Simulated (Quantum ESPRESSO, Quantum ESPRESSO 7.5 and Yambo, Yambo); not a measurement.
# SnS2 (1T monolayer): Bethe-Salpeter spectra with Yambo

Wanted: excitons and ε₂ of SnS2 (1T monolayer), with cost.

Main program and level: Quantum ESPRESSO 7.5 and Yambo 5.3.0; PBE and many-body steps on it, plane waves.

### Step 1. Set-up

The cell holds 3 atoms: 1 Sn and 2 S. Its edges and angles: a = 3.705 Å, b = 3.705 Å, c = 15.000 Å, α = 90.0°, β = 90.0°, γ = 120.0°. Vacuum lies along c.

The structure was relaxed with PBE. The runs that relaxed it are not among those shown.

### Step 2. Empty states on the mesh, 6×6×1 mesh, 100 bands

This step: Quantum ESPRESSO 7.5; DFT, PBE, plane waves, norm-conserving pseudopotentials.

The sums over transitions need many empty states on a uniform mesh; this step solves for them.

Input file pw.in:

```
&control
  calculation = 'nscf'
  prefix = 'x'
  outdir = 'o'
  pseudo_dir = 'pseudo'
/
&system
  ibrav = 0
  nat = 3
  ntyp = 2
  ecutwfc = 84.0
  nbnd = 100
  force_symmorphic = .true.
/
&electrons
  conv_thr = 1e-9
  electron_maxstep = 80
  diago_full_acc = .true.
  diago_thr_init = 5e-6
/
ATOMIC_SPECIES
  Sn 118.71 Sn.upf
  S 32.06 S.upf
CELL_PARAMETERS angstrom
  3.7049653027 -0.0000000002 0.0000000000
  -1.8524826512 3.2085940724 0.0000000000
  0.0000000000 0.0000000000 15.0000000000
ATOMIC_POSITIONS crystal
  Sn 0.0000000000 0.0000000000 0.5000000000
  S 0.3333333333 0.6666666667 0.5986856542
  S 0.6666666667 0.3333333333 0.4013143458
K_POINTS automatic
  6 6 1 0 0 0
```

Run with:

```console
OMP_NUM_THREADS=1 mpirun -n 8 pw.x -nk 4 -in pw.in > pw.out
```

The log of the run:

```text
Program PWSCF v.7.5 starts

     This program is part of the open-source Quantum ESPRESSO suite
     for quantum simulation of materials; please cite
         "P. Giannozzi et al., J. Phys.:Condens. Matter 21 395502 (2009);
         "P. Giannozzi et al., J. Phys.:Condens. Matter 29 465901 (2017);
         "P. Giannozzi et al., J. Chem. Phys. 152 154105 (2020);
     in publications or presentations arising from this work. More details at

     Atomic positions and unit cell read from directory:
     o/x.save/

     Message from routine setup:
[...]
k = 0.0000 0.3849 0.0000 ( 15634 PWs)   bands (ev):

[...]
28.5430  29.0192  29.4857  29.5088  30.2677  30.2734  30.7127  30.7939
    31.1760  31.2667  31.8669  32.2465  32.2542  32.6290  33.2187  33.5147
    33.5357  33.7320  33.7390  34.2215

          k =-0.0000-0.5774 0.0000 ( 15632 PWs)   bands (ev):

     [... further k-points ...]

     highest occupied, lowest unoccupied level (ev):    -1.4729    0.0902

     XML data file, pseudopotentials, collected wavefunctions

=------------------------------------------------------------------------------=
   JOB DONE.
=------------------------------------------------------------------------------=
```

It took 22 s on 8 MPI ranks of Arm Neoverse V2, shared host; peak memory 1 GiB.

This step gave:

- gap: 1.563 eV
- k of the valence top: 0, 0.1667, 0
- k of the conduction bottom: 0, -0.5, 0
- least direct gap: 1.797 eV
- k points computed: 7
- lowest point of the top converged band, above the valence top: 34.55 eV

On this mesh the gap is 1.563 eV.

The density comes from a self-consistent run that is not shown.

### Step 3. Conversion and set-up

This step: Yambo 5.3.0; conversion and set-up on PBE, plane waves, norm-conserving pseudopotentials.

The states are converted to the many-body program's format and the q mesh is built.

Run with:

```console
(cd o/x.save; p2y > p2y.log; mv SAVE ../..); yambo > setup.log
```

The log of the run:

```text
 Yambo, version 5.3.0

 [02] CORE Variables Setup
 =========================

  [02.01] Unit cells
  ==================

  Cell kind             :  HCP
  Atoms in the cell     :  Sn  S
  number of Sn atoms    :  1
  number of S  atoms    :  2

  List of atomic masses
  Mass of Sn    :  118.7100
  Mass of S     :  32.06000

  List of atomic coordinates    : [cc]
  Sn1       :   0.00000   0.00000  14.17295  order 1
  S1       : -0.16110E-09   4.0422       16.970      order 2
  S2       :   3.50068   2.02112  11.37561  order 3

[...]
BZ  Q-points                                      :   36

 K/Q-points units:
 rlu = crystal or reduced units; cc = cartesian coordinates; iku = interal k-units

 Q [1]          [rlu]:  0.000000  0.000000  0.000000
 Q [2]          [rlu]: -0.25544E-17  0.16667       0.0000
 Q [3]          [rlu]: -0.51087E-17  0.33333       0.0000
 Q [4]          [rlu]:  0.76631E-17 -0.50000       0.0000
 Q [5]          [rlu]:  0.166667  0.166667  0.000000
 Q [6]          [rlu]:  0.166667  0.333333  0.000000
 Q [7]          [rlu]:  0.333333  0.333333  0.000000

  [03.01] X indexes
  =================

   [03.01.01] Sigma indexes
   ========================

 [06] Game Over & Game summary
```

### Step 4. Screening and self-energy, 6×6×1 mesh, 100 bands, screening to 108.8 eV

G0W0 replaces the xc potential by the self-energy, built once from these orbitals. Only a window of levels is corrected, while the sums run over the empty bands that the input names.

This step: G0W0 on PBE, plane waves, norm-conserving pseudopotentials.

Input file gw1.in:

```
HF_and_locXC
gw0
dyson
ppa
em1d
rim_cut
rim_w
RandQpts= 3000000
RandGvec= 100 RL
CUTGeo= "slab z"
RandGvecW= 9 RL
EXXRLvcs= 84 Ry
VXCRLvcs= 336 Ry
Chimod= "HARTREE"
% BndsRnXp
 1 | 100 |
%
NGsBlkXp= 8 Ry
% LongDrXp
 1 | 1 | 0 |
%
% GbndRnge
 1 | 100 |
%
DysSolver= "n"
ExtendOut
PPAPntXp= 27.21138 eV
% QPkrange
 2 | 2 | 16 | 19 |
 4 | 4 | 16 | 19 |
 1 | 1 | 16 | 19 |
%
```

Run with:

```console
OMP_NUM_THREADS=2 mpirun -n 4 yambo -F gw1.in -J gw1 -C gw1 > gw1.log
```

The log of the run:

```text
 Yambo, version 5.3.0

 [02] CORE Variables Setup
 =========================

  [... cell, symmetries and grids as in the set-up ...]

  [02.05] Energies & Occupations
  ==============================

  [X] === General ===
  [X] Electronic Temperature                        :  0.000000  0.000000 [eV K]
  [X] Bosonic    Temperature                        :  0.000000  0.000000 [eV K]
  [X] Finite Temperature mode                       : no
  [X] El. density                                   :  0.19067E+24 [cm-3]
[...]
QP @ state[ 1 ] b range                          :  16  19
  QP @ state[ 2 ] K range                          :   4   4
  QP @ state[ 2 ] b range                          :  16  19
  GF energies kind                                 : Perdew, Burke & Ernzerhof(X)+Perdew, Burke & Ernzerhof(C)
  GF WF`s kind                                     : Perdew, Burke & Ernzerhof(X)+Perdew, Burke & Ernzerhof(C)
  Xs energies kind                                 : Perdew, Burke & Ernzerhof(X)+Perdew, Burke & Ernzerhof(C)
  Xs WF`s kind                                     : Perdew, Burke & Ernzerhof(X)+Perdew, Burke & Ernzerhof(C)

 [14] Game Over & Game summary
```

Numbers from this step:

* G0W0 gap on the points computed: 3.117 eV
* starting gap on the mesh: 1.563 eV
* k of the valence top: 0, 0.1667, 0
* k of the conduction bottom: 0, -0.5, 0
* least direct G0W0 gap on the computed points: 3.400 eV

The gap on the mesh goes from 1.56 eV to 3.12 eV, a correction of +1.55 eV.

The gap opens by 1.554 eV; the next steps shift the empty bands rigidly by 1.602 eV, the correction at the start's least direct gap. The exciton steps add spin-orbit coupling, which this shift does not hold.

### Step 5. Empty states on the mesh, 6×6×1 mesh, 76 bands

This step: Quantum ESPRESSO 7.5; DFT, PBE with spin-orbit coupling, plane waves, norm-conserving pseudopotentials.

Changes to pw.in since step 2:

```diff
@@ -11,4 +11,6 @@
   ecutwfc = 84.0
-  nbnd = 100
+  nbnd = 76
   force_symmorphic = .true.
+  noncolin = .true.
+  lspinorb = .true.
 /
```

Run with:

```console
OMP_NUM_THREADS=1 mpirun -n 8 pw.x -nk 4 -in pw.in > pw.out
```

The log of the run:

```text
[banner, memory and clock lines left out]
Program PWSCF v.7.5 starts

     Atomic positions and unit cell read from directory:
     o/x.save/

     Message from routine setup:
     using ibrav=0 with symmetry is DISCOURAGED, use correct ibrav instead

     bravais-lattice index     =            0
     lattice parameter (alat)  =       7.0014  a.u.
     unit-cell volume          =    1203.3356 (a.u.)^3
     number of atoms/cell      =            3
     number of atomic types    =            2
     number of electrons       =        34.00
[...]
14.3207  14.3207  14.7847  14.7849

          k = 0.0000 0.3849 0.0000 ( 15634 PWs)   bands (ev):

  -130.1246-130.1246 -91.1767 -91.1767 -83.6131 -83.6131 -83.6109 -83.6109
[...]
10.1419  10.1419  10.8161  10.8161  11.5027  11.5027  11.5987  11.5987
    11.9054  11.9054  12.1772  12.1772  12.6168  12.6168  13.1474  13.1474
    13.4455  13.4455  15.1600  15.1600

          k =-0.0000-0.5774 0.0000 ( 15632 PWs)   bands (ev):

     [... further k-points ...]

     highest occupied, lowest unoccupied level (ev):    -1.4691    0.0985

     XML data file, pseudopotentials, collected wavefunctions
```

Wall time 30 s (8 MPI ranks); peak memory 1.5 GiB.

Numbers from this step:

- gap: 1.568 eV
- k of the valence top: 0, 0.1667, 0
- k of the conduction bottom: 0, -0.5, 0
- least direct gap: 1.800 eV
- k points computed: 7
- lowest point of the top converged band, above the valence top: 15.42 eV

On this mesh the gap is 1.568 eV.

The density comes from a self-consistent run that is not shown, made with spin-orbit coupling and fully relativistic files.

### Step 6. Conversion and set-up

This step: Yambo 5.3.0; conversion and set-up on PBE with spin-orbit coupling, plane waves, norm-conserving pseudopotentials.

Run with:

```console
(cd o/x.save; p2y > p2y.log; mv SAVE ../..); yambo > setup.log
```

The log of the run:

```text
 Yambo, version 5.3.0

 [02] CORE Variables Setup
 =========================

  [02.01] Unit cells
  ==================

  Cell kind             :  HCP
  Atoms in the cell     :  Sn  S
  number of Sn atoms    :  1
  number of S  atoms    :  2

  List of atomic masses
  Mass of Sn    :  118.7100
  Mass of S     :  32.06000

  List of atomic coordinates    : [cc]
  Sn1       :   0.00000   0.00000  14.17295  order 1
  S1       : -0.16110E-09   4.0422       16.970      order 2
  S2       :   3.50068   2.02112  11.37561  order 3

[...]
BZ  Q-points                                      :   36

 K/Q-points units:
 rlu = crystal or reduced units; cc = cartesian coordinates; iku = interal k-units

 Q [1]          [rlu]:  0.000000  0.000000  0.000000
 Q [2]          [rlu]: -0.25544E-17  0.16667       0.0000
 Q [3]          [rlu]: -0.51087E-17  0.33333       0.0000
 Q [4]          [rlu]:  0.76631E-17 -0.50000       0.0000
 Q [5]          [rlu]:  0.166667  0.166667  0.000000
 Q [6]          [rlu]:  0.166667  0.333333  0.000000
 Q [7]          [rlu]:  0.333333  0.333333  0.000000

  [03.01] X indexes
  =================

   [03.01.01] Sigma indexes
   ========================

 [06] Game Over & Game summary
```

(Continued in part 2 of 4.)

[Paths, hosts, dates, memory and timing lines, banners, echoed tables and standing remarks are left out of the program output.]

[Logs are printed without paths, hosts, clocks, repeated set-up lines and the standing remarks that a program may print on its own settings, such as how far it seeks lower states.]

[Runs of the session that timed out or met a known fault of the program may be left out.]

[Hosts, paths, dates, database ids (printed as entryN), source tags and the programs' standing remarks are cut or masked in the printed files.]
